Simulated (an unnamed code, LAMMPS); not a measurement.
# Gaps and forces of Ga2O3 with crystalline order left by the classical run (80 atoms) up the ladder of functionals, part 3 of 4

What does exact exchange change in Ga2O3 with crystalline order left by the classical run (80 atoms)?

unnamed code; Kohn-Sham DFT, PBE, PAW (set soft_2), plane waves.

The cell: 32 Ga and 48 O. The quench rate of 20 K/ps is orders of magnitude faster than experiment. The network of bonds at the start is that of the classical potential that made the cell. Only the Γ point is sampled, in a cell whose shortest periodic width is 9 Å.

So far. Step 6 (Functional LDA): Forces differ from the reference by 97 meV/Å r.m.s., 26 % of their size; the pressure by -14 GPa and the gap by -0.091 eV. Step 7 (Functional PBE0): Forces differ from the reference by 102 meV/Å r.m.s., 27 % of their size; the pressure by -9.0 GPa and the gap by +2.5 eV. It took 4.7 min and 20 cycles; the reference's time can't be set against it, since the two runs asked for unlike analyses.

### 8. Functional PBEsol

PBEsol restores the gradient expansion of exchange for slowly varying densities and usually gives shorter bonds in solids than PBE.

This step: Kohn-Sham DFT, PBEsol, PAW (set soft_2), plane waves (unnamed code).

File input.yaml:

```yaml
crystal:
  lattice:
    - [9.33223, 0.0, 0.0]
    - [0.0, 9.33223, 0.0]
    - [0.0, 0.0, 9.33223]
  atoms:
    [... the 80 atom lines of step 3 ...]
kpoints:
  mp_grid: { grid: [1, 1, 1] }
hamiltonian:
  xc: pbesol
scf:
  occupations: { method: gaussian, width: 0.025 }
output:
  forces: true
  stress: true
  populations: true
  dos:
    method: { smearing: { sigma: 0.08 } }
    de: 0.1
    projected: { site_lists: { Ga: [Ga], O: [O] } }
  eigenvalues: true
```

Launch:

```console
> dft run input.yaml --threads 4 --pin off --max-ram 8192MiB --backend cpu --events-out ev --progress --plain --runs-dir out
```

Numbers of over 12 decimals in the logs are rounded to 6 here.

The program printed:

```text
[...]
Crystal: 80 atoms, lattice volume = 812.749 Å³
Basis set: ecut = 420 eV, 15895 PW (Γ), exchange–correlation on 128×128×128 points (8 copies of the dense FFT grid, shifted against one another)
Bands: 432, of which v1, the nominal top of the filled ones, is band 352 counted from 1 (351 counted from 0)
Symmetry: 1 space group operations
[...]
k-points: 1
[...]
SCF iter   1: F=—  HF=-146726.371883 eV  |F-HF|=—  |Δ(HF+E_count)|=         —  Δρ=1.55e-2  dr2=1.46e0  ethr=1.77e-3  ⟨swp⟩=6.0  Hψ=1602  notcnv=0
[...]
SCF iter   8: F=—  HF=-146725.944387 eV  |F-HF|=—  |Δ(HF+E_count)|=   9.22e-7  Δρ=9.75e-6  dr2=6.53e-7  ethr=2.64e-10  ⟨swp⟩=2.0  Hψ=712  notcnv=0  defer=72
SCF iter   9: F=-146725.944387 eV  HF=-146725.944387 eV  |F-HF|=1.19e-9  |Δ(HF+E_count)|=   5.18e-8  Δρ=2.97e-6  dr2=6.48e-8  ethr=1.42e-11  ⟨swp⟩=9.0  Hψ=2347  notcnv=0
SCF 1 converged in 9 iterations: F = -146725.944387 eV  dr2 = 6.48e-8
[...]
SCF converged after 9 iterations
Free energy (F): -146725.944387 eV
[...]
Internal energy: -146725.944387 eV  (E = F + TS)
E sigma→0 (E₀):  -146725.944387 eV
Fermi energy:    9.652281 eV
[...]
Σ components = -146725.944387   (vs F -146725.944387, Δ=0.00e0)
--- Forces (eV/Å), atoms counted from 1 ---
  atom   1  Ga    -0.31836834     0.31779413     0.05084952
  atom   2  Ga     0.52818054    -0.55592146    -0.13650519
  atom   3  Ga     0.10798950     0.38817351     0.85392030
  atom   4  Ga     0.26131868     0.18602353    -0.22632438
[...]
atom  80  O     -0.09164810    -0.15746263     0.37603485
  max |Σ_I F_I| component: 1.05e-5 eV/Å
--- Stress (GPa, compression-positive) ---
       -5.676154      -0.496747      -0.532245
       -0.496746      -0.057380       1.792496
       -0.532245       1.792496       3.173355
  P = ⅓ Tr σ = -0.8534 GPa (-8.534 kbar)
--- Band table (eV) ---
[...]
--- Löwdin populations: 80 sites ---
  site symbol       q [e]
     0     Ga     12.0224
     1     Ga     12.0030
     2     Ga     11.9525
[...]
79      O      6.6168
  spilling = 0.003189 (of n_electrons = 704.000000)
```

It took 17 s on 4 threads of Arm Neoverse V1, shared host; peak memory 1.2 GiB; 64 s of CPU time.

Forces differ from the reference by 39 meV/Å r.m.s., 11 % of their size; the pressure by -7.2 GPa and the gap by -0.078 eV.

### 9. Functional B3LYP

B3LYP mixes in a fifth of exact exchange at all ranges, with LYP correlation.

This step: Kohn-Sham DFT, B3LYP, PAW (set soft_2), plane waves (unnamed code).

input.yaml, as its differences from that of step 8:

```diff
@@ -10,3 +10,3 @@
 hamiltonian:
-  xc: pbesol
+  xc: b3lyp
 scf:
```

The program printed:

```text
[...]
Crystal: 80 atoms, lattice volume = 812.749 Å³
Basis set: ecut = 420 eV, 15895 PW (Γ), exchange–correlation on 128×128×128 points (8 copies of the dense FFT grid, shifted against one another)
Bands: 432, of which v1, the nominal top of the filled ones, is band 352 counted from 1 (351 counted from 0)
Symmetry: 1 space group operations
[...]
k-points: 1
[...]
SCF iter   1: F=—  HF=-148653.875602 eV  |F-HF|=—  |Δ(HF+E_count)|=         —  Δρ=1.86e-2  dr2=1.94e0  ethr=1.77e-3  ⟨swp⟩=10.0  Hψ=1894  notcnv=0
[...]
SCF iter   4: F=—  HF=-148653.314820 eV  |F-HF|=—  |Δ(HF+E_count)|=   1.73e-3  Δρ=9.80e-4  dr2=6.93e-3  ethr=1.34e-6  ⟨swp⟩=12.0  Hψ=1037  notcnv=0  defer=5
SCF iter   5: F=-148653.313833 eV  HF=-148653.313926 eV  |F-HF|=9.24e-5  |Δ(HF+E_count)|=   8.94e-4  Δρ=2.13e-4  dr2=2.79e-4  ethr=9.85e-7  ⟨swp⟩=5.0  Hψ=941  notcnv=0  defer=5
SCF 1 stopped early in 5 iterations: F = -148653.313833 eV  dr2 = 2.79e-4
[...]
Frozen-core exchange: fock
SCF iter   1: F=—  HF=-148689.113678 eV  |F-HF|=—  |Δ(HF+E_count)|=         —  Δρ=1.39e-2  dr2=7.13e-1  ethr=3.96e-7  ⟨swp⟩=12.0  Hψ=2308  notcnv=0
[...]
SCF iter   7: F=—  HF=-148689.079190 eV  |F-HF|=—  |Δ(HF+E_count)|=   4.21e-4  Δρ=1.96e-4  dr2=3.58e-4  ethr=2.69e-7  ⟨swp⟩=3.0  Hψ=802  notcnv=0
SCF iter   8: F=-148689.079098 eV  HF=-148689.079114 eV  |F-HF|=1.56e-5  |Δ(HF+E_count)|=   7.64e-5  Δρ=4.14e-5  dr2=4.89e-5  ethr=4.58e-8  ⟨swp⟩=3.0  Hψ=872  notcnv=0
SCF 2 stopped early in 8 iterations: F = -148689.079098 eV  dr2 = 4.89e-5
[...]
hybrid outer 1: dexx = +2.699e-1 eV, tail = 4.60e-4 eV
Frozen-core exchange: fock
SCF iter   1: F=—  HF=-148689.073576 eV  |F-HF|=—  |Δ(HF+E_count)|=         —  Δρ=5.39e-5  dr2=2.91e-5  ethr=3.27e-7  ⟨swp⟩=19.0  Hψ=1154  notcnv=0
[...]
SCF iter   5: F=—  HF=-148689.073587 eV  |F-HF|=—  |Δ(HF+E_count)|=   1.36e-7  Δρ=1.96e-6  dr2=2.46e-8  ethr=3.55e-12  ⟨swp⟩=7.0  Hψ=1259  notcnv=0  defer=12
SCF iter   6: F=-148689.073587 eV  HF=-148689.073587 eV  |F-HF|=2.56e-9  |Δ(HF+E_count)|=   5.94e-9  Δρ=7.06e-7  dr2=3.51e-9  ethr=3.38e-12  ⟨swp⟩=4.0  Hψ=964  notcnv=0  defer=9
SCF 3 converged in 6 iterations: F = -148689.073587 eV  dr2 = 3.51e-9
[...]
Frozen-core exchange: fock
SCF iter   1: F=—  HF=-148689.073585 eV  |F-HF|=—  |Δ(HF+E_count)|=         —  Δρ=1.30e-6  dr2=1.25e-8  ethr=8.03e-11  ⟨swp⟩=20.0  Hψ=1361  notcnv=6
[...]
SCF iter   2: F=-148689.073585 eV  HF=-148689.073585 eV  |F-HF|=8.44e-10  |Δ(HF+E_count)|=   2.62e-9  Δρ=3.98e-7  dr2=1.46e-9  ethr=2.06e-12 (applied; sched 1.68e-12)  ⟨swp⟩=4.0  Hψ=859  notcnv=0  defer=1
SCF 4 converged in 2 iterations: F = -148689.073585 eV  dr2 = 1.46e-9
[...]
Free energy (F): -148689.073585 eV
Frozen-core exchange: fock
[...]
Internal energy: -148689.073585 eV  (E = F + TS)
E sigma→0 (E₀):  -148689.073585 eV
Fermi energy:    9.639635 eV
[...]
Σ components = -148689.073585   (vs F -148689.073585, Δ=0.00e0)
--- Forces (eV/Å), atoms counted from 1 ---
  atom   1  Ga    -0.32774865     0.44015478     0.10016748
  atom   2  Ga     0.53919706    -0.59622217    -0.07607625
  atom   3  Ga     0.12411112     0.44922917     0.99460735
  atom   4  Ga     0.29945703     0.10043982    -0.23879995
[...]
atom  80  O     -0.12429940    -0.11460284     0.55785096
  max |Σ_I F_I| component: 1.81e-4 eV/Å
--- Stress (GPa, compression-positive) ---
       -2.415070      -0.578753      -0.591631
       -0.578753       4.076915       1.860571
       -0.591631       1.860571       7.551493
  P = ⅓ Tr σ = 3.0711 GPa (30.711 kbar)
--- Band table (eV) ---
[...]
--- Löwdin populations: 80 sites ---
  site symbol       q [e]
     0     Ga     11.9079
     1     Ga     11.8866
     2     Ga     11.8414
[...]
79      O      6.6968
  spilling = 0.003208 (of n_electrons = 704.000000)
```

The job ended after 4.7 min (4 threads; peak memory 2.9 GiB; 18 min of CPU time).

Forces differ from the reference by 102 meV/Å r.m.s., 27 % of their size; the pressure by -3.3 GPa and the gap by +2.1 eV. It took 4.7 min and 21 cycles; the reference's time can't be set against it, since the two runs asked for unlike analyses.

### 10. All settings compared

Each row is set against the plane-wave reference (Kohn-Sham DFT, PBE, PAW (set soft_2), plane waves; r.m.s. force component 0.373 eV/Å). Times are for 4 threads of Arm Neoverse V1, shared host. The reference's time includes grids, which some other runs skip.

```
                       run  Δ force, r.m.s. (meV/Å)  share of r.m.s. force (%)  Δ pressure (GPa)  Δ gap (eV)  cycles     time  host memory (GiB)
                 reference                        -                          -                 -           -       9     18 s                1.2
          functional HSE06                      101                       27.0             -8.85        1.79      21  4.8 min                3.0
functional r2SCAN (500 eV)                     76.3                       20.5             -8.72       0.657      10     43 s                2.5
            functional LDA                     96.8                       26.0             -13.8     -0.0908      10     17 s                1.2
           functional PBE0                      102                       27.3             -8.98        2.54      20  4.7 min                2.9
         functional PBEsol                     39.5                       10.6             -7.24     -0.0782       9     17 s                1.2
          functional B3LYP                      102                       27.4             -3.32        2.11      21  4.7 min                2.9
```

### 11. The reference in detail

With the settings judged, the reference run is read for its physics.

Neighbours are counted within 2.43 Å (O-Ga).

Length of the force by element and coordination:

| element | coordination | atoms | mean length of the force (eV/Å) | spread | least | most |
| --- | --- | --- | --- | --- | --- | --- |
| Ga | all | 32 | 0.617 | 0.278 | 0.0531 | 1.27 |
| Ga | 4 | 5 | 0.675 | 0.384 | 0.0531 | 1.02 |
| Ga | 5 | 5 | 0.494 | 0.114 | 0.374 | 0.633 |
| Ga | 6 | 22 | 0.631 | 0.268 | 0.302 | 1.27 |
| O | all | 48 | 0.558 | 0.281 | 0.149 | 1.51 |
| O | 3 | 17 | 0.559 | 0.209 | 0.161 | 0.956 |
| O | 4 | 29 | 0.566 | 0.322 | 0.149 | 1.51 |
| O | 5 | 2 | 0.433 | 0.0359 | 0.397 | 0.469 |

Löwdin charges by element and coordination (they lack the spilled electrons, 0.027 e an atom on average):

```
element  coordination  atoms  mean charge (e)  spread   least    most
     Ga           all     32             1.03  0.0226    1.01    1.10
     Ga             4      5             1.08  0.0139    1.05    1.10
     Ga             5      5             1.04  0.0105    1.02    1.05
     Ga             6     22             1.02  0.0094    1.01    1.04
      O           all     48           -0.644  0.0167  -0.692  -0.616
      O             3     17           -0.654  0.0088  -0.676  -0.638
      O             4     29           -0.638  0.0174  -0.692  -0.616
      O             5      2           -0.643  0.0109  -0.654  -0.632
```

Density of states as counts of states in windows of 1 eV (from the Fermi level), total and the larger projections:

```
from (eV)  to (eV)  total   O p  Ga s  Ga p
      -10       -9    0.0   0.0   0.0   0.0
       -9       -8    2.9   1.7   0.9   0.1
       -8       -7   28.7  17.4   7.9   1.7
       -7       -6   24.1  15.7   4.5   2.4
       -6       -5   35.3  24.9   2.6   5.4
       -5       -4   34.7  26.7   0.8   5.3
       -4       -3   46.2  38.9   0.5   5.2
       -3       -2   56.9  51.7   0.3   2.7
       -2       -1   58.5  55.8   0.2   0.8
       -1        0    0.7   0.7   0.0   0.0
        0        1    0.1   0.0   0.1   0.0
        1        2    1.9   0.1   1.1   0.0
        2        3    0.0   0.0   0.0   0.0
        3        4    5.7   1.4   2.1   1.0
        4        5   18.9   4.6   8.3   3.1
```

The curve was stored every 0.100 eV, coarse against its broadening of 0.08 eV, so these counts are rough.

Between -21 and -10 eV lie 416 more states.

The levels nearest the highest filled one (over half full), pooled over k-points and spins:

```
level less the highest filled one (eV)  occupation
                                -0.343           2
                                -0.286           2
                                 -0.24           2
                                -0.174           2
                               -0.0499           2
                                     0           2
                                  2.12           0
                                  4.66           0
                                  4.80           0
                                  5.01           0
                                  5.10           0
                                  5.14           0
```

Valence density in the bc plane at fractional x = 0.120, with atoms of Ga and O within 0.2 Å of it. It is the smooth field of the valence electrons, not physical close to the nuclei.

Ten steps, logarithmic in the rise over the least value, from '_' (0 e/Å³) to '@' (34 e/Å³), each cell a mean:
```
++**++::......::..__....::::::--==::..__________..--
++++==::..::++**++::::--++++--::....______....::::--
::::::....::##@@##--::++****==..__________..==**++::
....______::**##**::::==++++--..__________::##@@%%--
__________..::--::......::::..________....::++##**::
__________::::::..________________..::----::::--::..
________::==++==::________________..==++++--....____
________::++**++--..______________::==**++--..______
________::==++==--::::--..________..--====::..______
....____..::--::::--####==..________..::....______..
==--::..____......==%%@@++..____________________..--
**++--..________..::++++--....__________________::++
**++::..__________....::::--::..______________..::==
----..______________..::==++++--..__________....::--
....____________......::==****==..________..--++--::
______________..::--::::==++++--..______..--##@@##::
______________::**%%**--::::::............--##@@##::
____________..::##@@%%--..______..::====::::--==--..
________..::::::==**++::________..==****==::......__
______..::==++==::::..__________..==****==..________
______..--****++::..____________..::====::__________
______..--++++==::__________..::--::::..____________
::::......::--::..__________::++##==::____________..
==++==::........__________..::**%%++::____________::
```
Columns run along b (9.3 Å), rows up along c (9.3 Å). Atoms in or near the plane, at fractional coordinates: Ga at (0.90, 0.84), Ga at (0.89, 0.32), Ga at (0.36, 0.27), Ga at (0.42, 0.56), Ga at (0.28, 0.88), O at (0.75, 0.68), O at (0.24, 0.67), O at (0.52, 0.39), O at (0.48, 0.88), O at (0.01, 0.49), O at (0.23, 0.13), O at (0.72, 0.20), O at (0.04, 0.96).

(Part 3 of 4 ends here.)

[Logs are printed without paths, hosts, clocks, repeated set-up lines and the standing remarks that a program may print on its own settings, such as how far it seeks lower states.]

[Hosts, paths, dates, database ids (printed as entryN), source tags and the programs' standing remarks are cut or masked in the printed files.]
